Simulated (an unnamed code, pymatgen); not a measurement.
## Simulating diffraction from MgBe3S4

Wanted: positions, intensities and indices of the lines of MgBe3S4. A made-up structure: cell and coordinates come from a PBE relaxation of a made-up starting structure.

Library: pymatgen 2026.9.24; kinematic powder X-ray diffraction, neutral independent atoms without anomalous dispersion, Lorentz-polarisation factor of an unpolarised beam without monochromator. For the neutron runs: kinematic powder neutron diffraction, constant wavelength, bound coherent scattering lengths of natural elements, Lorentz factor 1/(sin² θ cos θ), nuclear scattering alone.

## Run 1: X-rays of λ = 0.6887 Å

run.py:

```python
from pymatgen.analysis.diffraction.xrd import XRDCalculator
from pymatgen.core import Lattice, Structure

s = Structure.from_spacegroup(
    "Pm", Lattice.from_parameters(5.88656, 3.55999, 6.29795, 90, 90.04099, 90),
    ["S", "S", "S", "S", "Mg", "Be", "Be", "Be"],
    [[0.63652, 0, 0.69568],
     [0.64323, 0.5, 0.13523],
     [0.13363, 0.5, 0.83626],
     [0.08711, 0, 0.34],
     [0.49699, 0, 0.33948],
     [0.99943, 0, 0.67836],
     [0.99572, 0.5, 0.16219],
     [0.50347, 0.5, 0.83571]], tol=1e-3)
print(s.composition.formula, "|", len(s), "sites | density %.3f g/cm^3" % s.density)
calc = XRDCalculator(wavelength=0.6887, debye_waller_factors={"S": 1.81, "Mg": 2.02, "Be": 2.02})
pat = calc.get_pattern(s, two_theta_range=(2, 17))
print("2theta      d       I   hkl x multiplicity")
for tt, d, i, hkls in zip(pat.x, pat.d_hkls, pat.y, pat.hkls):
    if i >= 2:
        print("%7.3f %7.4f %7.2f  " % (tt, d, i) + " ".join("(" + " ".join(map(str, h["hkl"])) + ")x%d" % h["multiplicity"] for h in hkls))
```

```console
$ python run.py
```

```text
Mg1 Be3 S4 | 8 sites | density 2.260 g/cm^3
2theta      d       I   hkl x multiplicity
  6.269  6.2979    2.08  (0 0 1)x2
  6.707  5.8866    5.31  (1 0 0)x2
 11.102  3.5600    2.95  (0 1 0)x2
 12.556  3.1490   43.28  (0 0 2)x2
 12.759  3.0991  100.00  (0 1 1)x4
 12.981  3.0462    2.50  (1 1 0)x4
 13.437  2.9433   90.17  (2 0 0)x2
 14.244  2.7775   31.99  (1 0 -2)x2
 14.252  2.7758   35.12  (1 0 2)x2
 14.425  2.7427   68.98  (1 1 -1)x4
 14.429  2.7419   60.42  (1 1 1)x4
 14.836  2.6672    5.73  (2 0 -1)x2
 14.844  2.6657    7.31  (2 0 1)x2
 16.790  2.3587    9.17  (0 1 2)x4
```

Run time: 1.5 s on 4 threads of AMD EPYC 9B45 (Zen 5), on a shared host, peak memory 0.17 GiB.

14 lines are printed; the strongest is 011 at 12.76° (d = 3.099 Å).

## Run 2: neutrons of λ = 1.909 Å

Contents of sample.cif:

```cif
data_sample
_cell_length_a 5.88656
_cell_length_b 3.55999
_cell_length_c 6.29795
_cell_angle_alpha 90.0000
_cell_angle_beta 90.0410
_cell_angle_gamma 90.0000
_space_group_name_H-M_alt 'Pm'
_space_group_IT_number 6
loop_
_space_group_symop_operation_xyz
  'x,y,z'
  'x,-y,z'
loop_
_atom_site_label
_atom_site_type_symbol
_atom_site_fract_x
_atom_site_fract_y
_atom_site_fract_z
_atom_site_occupancy
  S1 S 0.63652 0.000000 0.69568 1
  S2 S 0.64323 0.500000 0.13523 1
  S3 S 0.13363 0.500000 0.83626 1
  S4 S 0.08711 0.000000 0.34000 1
  Mg1 Mg 0.49699 0.000000 0.33948 1
  Be1 Be 0.99943 0.000000 0.67836 1
  Be2 Be 0.99572 0.500000 0.16219 1
  Be3 Be 0.50347 0.500000 0.83571 1
```

run.py:

```python
from pymatgen.analysis.diffraction.neutron import NDCalculator
from pymatgen.io.cif import CifParser

s = CifParser("sample.cif", occupancy_tolerance=1.01).parse_structures(primitive=False)[0]
print(s.composition.formula, "|", len(s), "sites | density %.3f g/cm^3" % s.density)
calc = NDCalculator(wavelength=1.909)
pat = calc.get_pattern(s, two_theta_range=(10, 50))
print("2theta      d       I   hkl x multiplicity")
for tt, d, i, hkls in zip(pat.x, pat.d_hkls, pat.y, pat.hkls):
    if i >= 1:
        print("%7.3f %7.4f %7.2f  " % (tt, d, i) + " ".join("(" + " ".join(map(str, h["hkl"])) + ")x%d" % h["multiplicity"] for h in hkls))
```

```console
$ python run.py
```

```text
Mg1 Be3 S4 | 8 sites | density 2.260 g/cm^3
2theta      d       I   hkl x multiplicity
 17.434  6.2979    7.91  (0 0 1)x2
 18.663  5.8866    4.47  (1 0 0)x2
 25.638  4.3020    2.87  (1 0 -1)x2
 25.657  4.2990    1.12  (1 0 1)x2
 35.290  3.1490   46.25  (0 0 2)x2
 35.876  3.0991   97.27  (0 1 1)x4
 36.521  3.0462    1.86  (1 1 0)x4
 37.846  2.9433  100.00  (2 0 0)x2
 40.200  2.7775   38.01  (1 0 -2)x2
 40.225  2.7758   34.40  (1 0 2)x2
 40.732  2.7427   71.05  (1 1 -1)x4
 40.744  2.7419   70.48  (1 1 1)x4
```

Run time: 0.76 s on 4 threads of AMD EPYC 9B45 (Zen 5) (shared host), peak memory 0.17 GiB.

12 lines are printed; the strongest is 200 at 37.85° (d = 2.943 Å).

## Run 3

Contents of run.py:

```python
from pymatgen.analysis.diffraction.xrd import XRDCalculator
from pymatgen.io.cif import CifParser

s = CifParser("sample.cif", occupancy_tolerance=1.01).parse_structures(primitive=False)[0]
print(s.composition.formula, "|", len(s), "sites | density %.3f g/cm^3" % s.density)
calc = XRDCalculator(wavelength="CuKa1")
pat = calc.get_pattern(s, two_theta_range=(90, 10))
print("2theta      d       I   hkl x multiplicity")
for tt, d, i, hkls in zip(pat.x, pat.d_hkls, pat.y, pat.hkls):
    if i >= 0.5:
        print("%7.3f %7.4f %7.2f  " % (tt, d, i) + " ".join("(" + " ".join(map(str, h["hkl"])) + ")x%d" % h["multiplicity"] for h in hkls))
```

```console
$ python run.py
```

```text
Mg1 Be3 S4 | 8 sites | density 2.260 g/cm^3
ValueError: not enough values to unpack (expected 3, got 0)
```

It took 0.75 s on 4 threads of AMD EPYC 9B45 (Zen 5) (shared host), peak memory 0.18 GiB.

What went wrong?

The fault: two-theta limits reversed. The range goes low to high. This output isn't the pattern of the compound under the conditions meant.

**Reading.** The cell of run 1 is monoclinic, Pm. In the true structure no condition holds for general hkl: the lattice is primitive. The space group sets no further condition on zones or rows. Absences alone leave P2, Pm and P2/m; intensities must choose among them.

[Logs are printed without paths, hosts, clocks, repeated set-up lines and the standing remarks that a program may print on its own settings, such as how far it seeks lower states.]

[A formula made up here can match a known compound.]
